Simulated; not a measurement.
# Dielectric response of Na2S (111) films, part 3 of 5

How well do thin antifluorite Na2S (111) films screen a perpendicular field?

Plane-wave DFT, PBE, built-in PAW (set soft_1); PAW set soft_1 (the session's first sound run).

So far. Step 8 (Response with the atoms relaxed, 6 atoms, units 2): The induced dipole is that of a conductor 7.71 Å thick. Step 9 (Relaxation, 9 atoms, units 3): The gap is 2.40 eV, with the valence edge 4.01 eV and the conduction edge 1.61 eV under the upper vacuum level.

## Step 10: Atoms held, 9 atoms, units 3, field 0.1 V/Å

The input, input.yaml:

```yaml
crystal:
  lattice:
    - [4.6244783498, -2.9e-09, 0.0]
    - [-2.3122391724, 4.0049157316, 0.0]
    - [0.0, 0.0, 27.4396769013]
  atoms:
    - { symbol: Na, position: [0.6666666667, 0.3333333333, 0.3300152685] }
    - { symbol: S, position: [0.3333333333, 0.6666666667, 0.3606371885] }
    - { symbol: Na, position: [0.0, 0.0, 0.396624113] }
    - { symbol: Na, position: [0.3333333333, 0.6666666667, 0.464948858] }
    - { symbol: S, position: [0.0, 0.0, 0.4999999993] }
    - { symbol: Na, position: [0.6666666667, 0.3333333333, 0.5350511421] }
    - { symbol: Na, position: [0.0, 0.0, 0.6033758878] }
    - { symbol: S, position: [0.6666666667, 0.3333333333, 0.6393628108] }
    - { symbol: Na, position: [0.3333333333, 0.6666666667, 0.669984732] }
kpoints:
  mp_grid: { grid: [6, 6, 1] }
hamiltonian:
  xc: pbe
  pseudopotentials: { kind: paw, paw: { folder: soft_1 } }
scf:
  occupations: { method: fixed }
  convergence: { dr2_threshold: 1.0e-10 }
efield:
  axis: 3
  dipole_correction: true
  ramp_position: 0.97
  ramp_width: 0.06
  amplitude: 0.1
output:
  write_potential: true
  write_density: true
  volumetric_format: npy
```

Launch:

```console
dft run input.yaml --threads 4 --pin off --max-ram 8192MiB --backend cpu --events-out ev --progress --plain --runs-dir out
```

Numbers of over 12 decimals in the logs are rounded to 6 here.

Output:

```text
[...]
Crystal: 9 atoms, lattice volume = 508.201 Å³
Basis set: ecut = 420 eV, 10009 PW (Γ)
Bands: 45, of which v1, the nominal top of the filled ones, is band 36 counted from 1 (35 counted from 0)
Symmetry: 6 space group operations
k-points: 7 of 36 (time reversal used)
[...]
k-point 0: bands = [... 32 lower, -1.5962, -1.5962, -1.4508, -1.4508, 0.8118, 1.3048, 1.9437, 2.3991, ... 5 higher]
  k-point 1: bands = [... 32 lower, -1.7587, -1.6522, -1.6258, -1.5036, 1.2992, 1.7160, 2.2695, 2.6702, ... 5 higher]
  k-point 2: bands = [... 32 lower, -1.8755, -1.7635, -1.6436, -1.6053, 2.0966, 2.5399, 2.7349, 3.1336, ... 5 higher]
  k-point 6: bands = [... 32 lower, -2.3321, -1.8809, -1.8222, -1.6343, 3.2401, 3.4027, 3.7104, 3.7638, ... 5 higher]
[key lines of the parts left out:]
SCF converged after 13 iterations
Free energy (F): -11633.862196 eV
Fermi energy:    -1.450836 eV
Dipole field:    D = 0.032457 V/Å  (p = 0.091155 e·Å, saw-weighted, corrected)
```

Elapsed: 8 s, on 4 threads of Arm Neoverse V1, shared host; peak memory 0.77 GiB; 26 s of CPU time.

The dipole is 0.0912 e·Å, and the gap on the mesh 2.263 eV.

## Step 11: Atoms held, 9 atoms, units 3, field -0.1 V/Å

input.yaml, as its differences from that of step 10:

```diff
@@ -28,3 +28,3 @@
   ramp_width: 0.06
-  amplitude: 0.1
+  amplitude: -0.1
 output:
```

Output:

```text
[...]
Crystal: 9 atoms, lattice volume = 508.201 Å³
Basis set: ecut = 420 eV, 10009 PW (Γ)
Bands: 45, of which v1, the nominal top of the filled ones, is band 36 counted from 1 (35 counted from 0)
Symmetry: 6 space group operations
k-points: 7 of 36 (time reversal used)
[...]
k-point 0: bands = [... 32 lower, -1.5962, -1.5962, -1.4508, -1.4508, 0.8118, 1.3048, 1.9437, 2.3991, ... 5 higher]
  k-point 1: bands = [... 32 lower, -1.7587, -1.6522, -1.6258, -1.5036, 1.2992, 1.7160, 2.2695, 2.6702, ... 5 higher]
  k-point 2: bands = [... 32 lower, -1.8755, -1.7635, -1.6436, -1.6053, 2.0966, 2.5399, 2.7349, 3.1336, ... 5 higher]
  k-point 6: bands = [... 32 lower, -2.3321, -1.8809, -1.8222, -1.6343, 3.2401, 3.4027, 3.7104, 3.7638, ... 5 higher]
[key lines of the parts left out:]
SCF converged after 13 iterations
Free energy (F): -11633.862196 eV
Fermi energy:    -1.450836 eV
Dipole field:    D = -0.032457 V/Å  (p = -0.091156 e·Å, saw-weighted, corrected)
```

Elapsed: 7.2 s, on 4 threads; peak memory 0.77 GiB.

The dipole is -0.0912 e·Å, and the gap on the mesh 2.263 eV.

## Step 12: Response with the atoms held, 9 atoms, units 3

This step: plane-wave DFT, PBE, built-in PAW (set soft_1); response to a field along the normal, atoms held; PAW set soft_1.

Local field over the applied field, running mean. From the potentials at -0.1 and 0.1 V/Å; running mean over 3.776 Å, taken twice. Table of local field over applied field by z:

z (Å), local field over applied field and a bar from the least value:
```
        5      0.965 ##############################
        6      0.889 ##########################
        7      0.751 #####################
        8      0.573 #############
        9      0.411 ######
       10      0.308 ##
       11      0.270 
       12      0.271 
       13      0.277 
       14      0.278 
       15      0.275 
       16      0.268 
       17      0.284 #
       18      0.358 ####
       19      0.496 ##########
       20      0.675 #################
       21      0.835 ########################
       22      0.939 #############################
       23      0.971 ##############################
```

The induced dipole is that of a conductor 8.91 Å thick.

## Step 13: Field on, atoms free, 9 atoms, units 3, field 0.05 V/Å

This step: plane-wave DFT, PBE, built-in PAW (set soft_1); PAW set soft_1.

The same pair of relaxations in the field for this thickness.

input.yaml, as its differences from that of step 11:

```diff
@@ -28,3 +28,6 @@
   ramp_width: 0.06
-  amplitude: -0.1
+  amplitude: 0.05
+relax:
+  f_tol: 0.0006
+  max_steps: 70
 output:
```

Output:

```text
[...]
Crystal: 9 atoms, lattice volume = 508.201 Å³
Basis set: ecut = 420 eV, 10009 PW (Γ), exchange–correlation on 64×64×384 points (8 copies of the dense FFT grid, shifted against one another)
Bands: 45, of which v1, the nominal top of the filled ones, is band 36 counted from 1 (35 counted from 0)
Symmetry: 6 space group operations
k-points: 7 of 36 (time reversal used)
[...]
- { symbol: S, position: [0.333333, 0.666667, 0.360458] }
    - { symbol: Na, position: [0, 0, 0.396637] }
    - { symbol: Na, position: [0.333333, 0.666667, 0.464980] }
    - { symbol: S, position: [0, 0, 0.499848] }
    - { symbol: Na, position: [0.666667, 0.333333, 0.535081] }
    - { symbol: Na, position: [0, 0, 0.603423] }
    - { symbol: S, position: [0.666667, 0.333333, 0.639214] }
    - { symbol: Na, position: [0.333333, 0.666667, 0.670181] }
[key lines of the parts left out:]
SCF converged after 7 iterations
Free energy (F): -11633.859067 eV
Fermi energy:    -1.520878 eV
Dipole field:    D = 0.020019 V/Å  (p = 0.056224 e·Å, saw-weighted, corrected)
```

Run time: 13 s. Hardware: 4 threads; peak memory 0.76 GiB; 48 s of CPU time.

Step by step:

```tsv
step	energy less that of the first step (eV)	largest force component (eV/Å)
1	0.0000	0.0275
2	-0.0003	0.0051
3	-0.0003	0.0003
```

The run keeps the 6 symmetry operations that it works with, so distortions that break them were not tested.

Final coordinates:

```xyz
9
Lattice="4.6245 0.0000 0.0000 -2.3122 4.0049 0.0000 0.0000 0.0000 27.4397" Properties=species:S:1:pos:R:3
Na    2.3122    1.3350    9.0600
S     0.0000    2.6699    9.8908
Na    0.0000    0.0000   10.8836
Na    0.0000    2.6699   12.7589
S     0.0000    0.0000   13.7157
Na    2.3122    1.3350   14.6825
Na    0.0000    0.0000   16.5577
S     2.3122    1.3350   17.5398
Na    0.0000    2.6699   18.3896
```

The relaxation took 3 steps and lowered the energy by 2.7e-4 eV; the largest force on the free atoms ends at 3.4e-4 eV/Å.

The dipole is 0.0562 e·Å, and the gap on the mesh 2.386 eV.

## Step 14: Relaxing in the field, 9 atoms, units 3, field -0.05 V/Å

The opposite sign, again from the field-free geometry; the difference of the two cancels what relaxes without a field.

input.yaml, as its differences from that of step 13:

```diff
@@ -28,3 +28,3 @@
   ramp_width: 0.06
-  amplitude: 0.05
+  amplitude: -0.05
 relax:
```

Output:

```text
[...]
Crystal: 9 atoms, lattice volume = 508.201 Å³
Basis set: ecut = 420 eV, 10009 PW (Γ), exchange–correlation on 64×64×384 points (8 copies of the dense FFT grid, shifted against one another)
Bands: 45, of which v1, the nominal top of the filled ones, is band 36 counted from 1 (35 counted from 0)
Symmetry: 6 space group operations
k-points: 7 of 36 (time reversal used)
[...]
- { symbol: S, position: [0.333333, 0.666667, 0.360786] }
    - { symbol: Na, position: [0, 0, 0.396577] }
    - { symbol: Na, position: [0.333333, 0.666667, 0.464919] }
    - { symbol: S, position: [0, 0, 0.500152] }
    - { symbol: Na, position: [0.666667, 0.333333, 0.535020] }
    - { symbol: Na, position: [0, 0, 0.603363] }
    - { symbol: S, position: [0.666667, 0.333333, 0.639542] }
    - { symbol: Na, position: [0.333333, 0.666667, 0.669822] }
[key lines of the parts left out:]
SCF converged after 7 iterations
Free energy (F): -11633.859067 eV
Fermi energy:    -1.520877 eV
Dipole field:    D = -0.020019 V/Å  (p = -0.056224 e·Å, saw-weighted, corrected)
```

Elapsed: 15 s, on 4 threads; peak memory 0.76 GiB.

The steps of the relaxation:

```tsv
step	energy less that of the first step (eV)	largest force component (eV/Å)
1	0.0000	0.0275
2	-0.0003	0.0051
3	-0.0003	0.0003
```

The run keeps the 6 symmetry operations that it works with, so distortions that break them were not tested.

The relaxation took 3 steps and lowered the energy by 2.7e-4 eV; the largest force on the free atoms ends at 3.4e-4 eV/Å.

The dipole is -0.0562 e·Å, and the gap on the mesh 2.386 eV.

## Step 15: Response with the atoms relaxed, 9 atoms, units 3

This step: plane-wave DFT, PBE, built-in PAW (set soft_1); response to a field along the normal, atoms relaxed; PAW set soft_1.

Local field over the applied field, running mean. From the potentials at -0.05 and 0.05 V/Å; running mean over 3.776 Å, taken twice. The local field over applied field by z:

```tsv
z (Å)	local field over applied field
5	0.983
6	0.824
7	0.670
8	0.440
9	0.189
10	0.174
11	0.112
12	0.133
13	0.170
14	0.152
15	0.155
16	0.118
17	0.139
18	0.179
19	0.331
20	0.576
21	0.752
22	0.940
23	0.976
```

The induced dipole is that of a conductor 10.99 Å thick.

## Step 16: Relaxation, 15 atoms, units 5

This step: plane-wave DFT, PBE, built-in PAW (set soft_1); PAW set soft_1.

System of this step: Na2S (111), 5 units. The cell holds 15 atoms: 10 Na and 5 S. Its edges and angles: a = 4.624 Å, b = 4.624 Å, c = 34.991 Å, α = 90.0°, β = 90.0°, γ = 120.0°. It derives from Na2S (antifluorite Na2S). Vacuum lies along c.

The next thickness, treated alike, so that differences show the interior and the faces cancel.

The input, input.yaml:

```yaml
crystal:
  lattice:
    - [4.62447835, 0.0, 0.0]
    - [-2.31223917, 4.00491573, 0.0]
    - [0.0, 0.0, 34.9914184223]
  atoms:
    - { symbol: Na, position: [0.66666667, 0.33333333, 0.2572059209] }
    - { symbol: S, position: [0.33333333, 0.66666667, 0.2841830408] }
    - { symbol: Na, position: [0.0, 0.0, 0.3111601607] }
    - { symbol: Na, position: [0.33333333, 0.66666667, 0.3651144005] }
    - { symbol: S, position: [0.0, 0.0, 0.3920915204] }
    - { symbol: Na, position: [0.66666667, 0.33333333, 0.4190686403] }
    - { symbol: Na, position: [0.0, 0.0, 0.4730228801] }
    - { symbol: S, position: [0.66666667, 0.33333333, 0.5] }
    - { symbol: Na, position: [0.33333333, 0.66666667, 0.5269771199] }
    - { symbol: Na, position: [0.66666667, 0.33333333, 0.5809313597] }
    - { symbol: S, position: [0.33333333, 0.66666667, 0.6079084796] }
    - { symbol: Na, position: [0.0, 0.0, 0.6348855995] }
    - { symbol: Na, position: [0.33333333, 0.66666667, 0.6888398393] }
    - { symbol: S, position: [0.0, 0.0, 0.7158169592] }
    - { symbol: Na, position: [0.66666667, 0.33333333, 0.7427940791] }
kpoints:
  mp_grid: { grid: [6, 6, 1] }
hamiltonian:
  xc: pbe
  pseudopotentials: { kind: paw, paw: { folder: soft_1 } }
scf:
  occupations: { method: fixed }
  convergence: { dr2_threshold: 1.0e-09 }
efield:
  axis: 3
  dipole_correction: true
  ramp_position: 0.97
  ramp_width: 0.06
relax:
  f_tol: 0.003
  max_steps: 100
output:
  eigenvalues: true
  dos: { projected: true, e_range: [-7, 7] }
  write_potential: true
  write_density: true
  volumetric_format: npy
checkpoint:
  write: rel5.run
  compress: false
  write_wavefunctions: false
```

Output:

```text
[...]
Crystal: 15 atoms, lattice volume = 648.064 Å³
Basis set: ecut = 420 eV, 12723 PW (Γ), exchange–correlation on 64×64×480 points (8 copies of the dense FFT grid, shifted against one another)
Bands: 75, of which v1, the nominal top of the filled ones, is band 60 counted from 1 (59 counted from 0)
Symmetry: 6 space group operations
[...]
- { symbol: Na, position: [0.333333, 0.666667, 0.527254] }
    - { symbol: Na, position: [0.666667, 0.333333, 0.581421] }
    - { symbol: S, position: [0.333333, 0.666667, 0.608643] }
    - { symbol: Na, position: [0, 0, 0.636170] }
    - { symbol: Na, position: [0.333333, 0.666667, 0.689735] }
    - { symbol: S, position: [0, 0, 0.717965] }
    - { symbol: Na, position: [0.666667, 0.333333, 0.741975] }
[key lines of the parts left out:]
SCF converged after 5 iterations
Free energy (F): -19390.144750 eV
Fermi energy:    -0.775533 eV
Dipole field:    D = -0.000000 V/Å  (p = -0.000000 e·Å, saw-weighted, corrected)
Work function:   Φ+ = 4.0145 eV   Φ− = 4.0145 eV
```

The job ended after 52 s (4 threads; peak memory 1.3 GiB).

Relaxation path:

```tsv
step	energy less that of the first step (eV)	largest force component (eV/Å)
1	0.0000	0.2401
2	-0.0204	0.0382
3	-0.0212	0.0055
4	-0.0212	0.0037
5	-0.0212	0.0001
```

Forces are held to the 6 operations that the run works with; a distortion that breaks them can't arise in this run.

The atoms that moved most (Å):

```tsv
atom	dx	dy	dz	length
S14	0.000	0.000	0.075	0.075
S2	0.000	0.000	-0.075	0.075
Na12	0.000	0.000	0.045	0.045
Na4	0.000	0.000	-0.045	0.045
Na13	0.000	0.000	0.031	0.031
Na3	0.000	0.000	-0.031	0.031
Na1	0.000	0.000	0.029	0.029
Na15	0.000	0.000	-0.029	0.029
```

Running mean over 3.776 Å of the planar mean; the ramp of the sawtooth is left out. Table of electron's electrostatic potential energy less the highest filled level by z:

```tsv
z (Å)	electron's electrostatic potential energy less the highest filled level (eV)
4	4.01
5	4.01
6	3.97
7	3.44
8	1.66
9	0.0544
10	-0.659
11	-0.788
12	-0.623
13	-0.652
14	-0.651
15	-0.612
16	-0.622
17	-0.644
18	-0.644
19	-0.622
20	-0.612
21	-0.651
22	-0.651
23	-0.623
24	-0.790
25	-0.658
26	0.0680
27	1.67
28	3.45
29	3.98
30	4.01
31	4.01
```

The relaxation took 5 steps and lowered the energy by 0.021 eV; the largest force on the free atoms ends at 1.4e-4 eV/Å.

The gap is 2.42 eV, with the valence edge 4.01 eV and the conduction edge 1.60 eV under the upper vacuum level.

## Step 17: Single point, 15 atoms, units 5, field 0.1 V/Å

The input, input.yaml:

```yaml
crystal:
  lattice:
    - [4.6244783498, -2.9e-09, 0.0]
    - [-2.3122391724, 4.0049157316, 0.0]
    - [0.0, 0.0, 34.9914184223]
  atoms:
    - { symbol: Na, position: [0.6666666667, 0.3333333333, 0.2580249429] }
    - { symbol: S, position: [0.3333333333, 0.6666666667, 0.282035409] }
    - { symbol: Na, position: [0.0, 0.0, 0.3102646957] }
    - { symbol: Na, position: [0.3333333333, 0.6666666667, 0.3638295494] }
    - { symbol: S, position: [0.0, 0.0, 0.3913572657] }
    - { symbol: Na, position: [0.6666666667, 0.3333333333, 0.4185791544] }
    - { symbol: Na, position: [0.0, 0.0, 0.472745896] }
    - { symbol: S, position: [0.6666666667, 0.3333333333, 0.4999999992] }
    - { symbol: Na, position: [0.3333333333, 0.6666666667, 0.5272541034] }
    - { symbol: Na, position: [0.6666666667, 0.3333333333, 0.5814208428] }
    - { symbol: S, position: [0.3333333333, 0.6666666667, 0.6086427348] }
    - { symbol: Na, position: [0.0, 0.0, 0.6361704515] }
    - { symbol: Na, position: [0.3333333333, 0.6666666667, 0.6897353052] }
    - { symbol: S, position: [0.0, 0.0, 0.717964592] }
    - { symbol: Na, position: [0.6666666667, 0.3333333333, 0.7419750582] }
kpoints:
  mp_grid: { grid: [6, 6, 1] }
hamiltonian:
  xc: pbe
  pseudopotentials: { kind: paw, paw: { folder: soft_1 } }
scf:
  occupations: { method: fixed }
  convergence: { dr2_threshold: 1.0e-10 }
efield:
  axis: 3
  dipole_correction: true
  ramp_position: 0.97
  ramp_width: 0.06
  amplitude: 0.1
output:
  write_potential: true
  write_density: true
  volumetric_format: npy
```

Output:

```text
[...]
Crystal: 15 atoms, lattice volume = 648.064 Å³
Basis set: ecut = 420 eV, 12723 PW (Γ)
Bands: 75, of which v1, the nominal top of the filled ones, is band 60 counted from 1 (59 counted from 0)
Symmetry: 6 space group operations
k-points: 7 of 36 (time reversal used)
[...]
k-point 0: bands = [... 56 lower, -0.7318, -0.7318, -0.5844, -0.5844, 1.4856, 1.9252, 2.3322, 2.7383, ... 11 higher]
  k-point 1: bands = [... 56 lower, -0.9037, -0.7900, -0.7645, -0.6372, 1.9552, 2.4783, 2.7319, 3.0894, ... 11 higher]
  k-point 2: bands = [... 56 lower, -1.0195, -0.9000, -0.7829, -0.7389, 2.7452, 3.3546, 3.4111, 3.5431, ... 11 higher]
  k-point 6: bands = [... 56 lower, -1.1773, -1.1058, -1.0072, -0.7673, 3.8846, 4.1595, 4.2596, 4.2662, ... 11 higher]
[key lines of the parts left out:]
SCF converged after 13 iterations
Free energy (F): -19390.152650 eV
Fermi energy:    -0.584414 eV
Dipole field:    D = 0.040960 V/Å  (p = 0.146694 e·Å, saw-weighted, corrected)
```

It took 17 s on 4 threads; peak memory 1.2 GiB.

The dipole is 0.147 e·Å, and the gap on the mesh 2.070 eV.

## Step 18: Atoms held, 15 atoms, units 5, field -0.1 V/Å

input.yaml, as its differences from that of step 17:

```diff
@@ -34,3 +34,3 @@
   ramp_width: 0.06
-  amplitude: 0.1
+  amplitude: -0.1
 output:
```

Output:

```text
[...]
Crystal: 15 atoms, lattice volume = 648.064 Å³
Basis set: ecut = 420 eV, 12723 PW (Γ)
Bands: 75, of which v1, the nominal top of the filled ones, is band 60 counted from 1 (59 counted from 0)
Symmetry: 6 space group operations
k-points: 7 of 36 (time reversal used)
[...]
k-point 0: bands = [... 56 lower, -0.7318, -0.7318, -0.5845, -0.5845, 1.4856, 1.9252, 2.3322, 2.7383, ... 11 higher]
  k-point 1: bands = [... 56 lower, -0.9037, -0.7900, -0.7645, -0.6372, 1.9553, 2.4783, 2.7319, 3.0894, ... 11 higher]
  k-point 2: bands = [... 56 lower, -1.0195, -0.9000, -0.7829, -0.7389, 2.7452, 3.3546, 3.4111, 3.5431, ... 11 higher]
  k-point 6: bands = [... 56 lower, -1.1773, -1.1058, -1.0072, -0.7674, 3.8847, 4.1595, 4.2596, 4.2662, ... 11 higher]
[key lines of the parts left out:]
SCF converged after 13 iterations
Free energy (F): -19390.152649 eV
Fermi energy:    -0.584452 eV
Dipole field:    D = -0.040959 V/Å  (p = -0.146693 e·Å, saw-weighted, corrected)
```

Elapsed: 16 s, on 4 threads; peak memory 1.2 GiB; 61 s of CPU time.

The dipole is -0.147 e·Å, and the gap on the mesh 2.070 eV.

## Step 19: Response with the atoms held, 15 atoms, units 5

This step: plane-wave DFT, PBE, built-in PAW (set soft_1); response to a field along the normal, atoms held; PAW set soft_1.

Local field over the applied field, running mean. From the potentials at -0.1 and 0.1 V/Å; running mean over 3.776 Å, taken twice. The local field over applied field by z:

z (Å), local field over applied field and a bar from the least value:
```
      4.5      0.942 #############################
      5.0      0.964 ##############################
      5.5      0.932 #############################
      6.0      0.886 ###########################
      6.5      0.823 ########################
      7.0      0.746 #####################
      7.5      0.659 #################
      8.0      0.568 #############
      8.5      0.482 #########
      9.0      0.407 ######
      9.5      0.349 ###
     10.0      0.307 ##
     10.5      0.281 #
     11.0      0.270 
     11.5      0.269 
     12.0      0.272 
     12.5      0.276 
     13.0      0.279 
     13.5      0.282 #
     14.0      0.283 #
     14.5      0.285 #
     15.0      0.285 #
     15.5      0.286 #
     16.0      0.286 #
     16.5      0.286 #
     17.0      0.286 #
     17.5      0.286 #
     18.0      0.286 #
     18.5      0.286 #
     19.0      0.286 #
     19.5      0.286 #
     20.0      0.285 #
     20.5      0.285 #
     21.0      0.283 #
     21.5      0.282 #
     22.0      0.279 
     22.5      0.276 
     23.0      0.272 
     23.5      0.269 
     24.0      0.270 
     24.5      0.281 #
     25.0      0.307 ##
     25.5      0.350 ###
     26.0      0.409 ######
     26.5      0.483 #########
     27.0      0.570 #############
     27.5      0.660 #################
     28.0      0.748 #####################
     28.5      0.824 ########################
     29.0      0.886 ###########################
     29.5      0.933 #############################
     30.0      0.964 ##############################
     30.5      0.940 #############################
```

The induced dipole is that of a conductor 14.33 Å thick.

(Part 3 of 5 ends here.)

[Logs are printed without paths, hosts, clocks, repeated set-up lines and the standing remarks that a program may print on its own settings, such as how far it seeks lower states.]

[Hosts, paths, dates, database ids (printed as entryN), source tags and the programs' standing remarks are cut or masked in the printed files.]

[Maps of the electrostatic potential energy from the program leave out the sawtooth potential of an applied field or a dipole correction, so their vacuum need not be flat; planar profiles and work functions include it.]
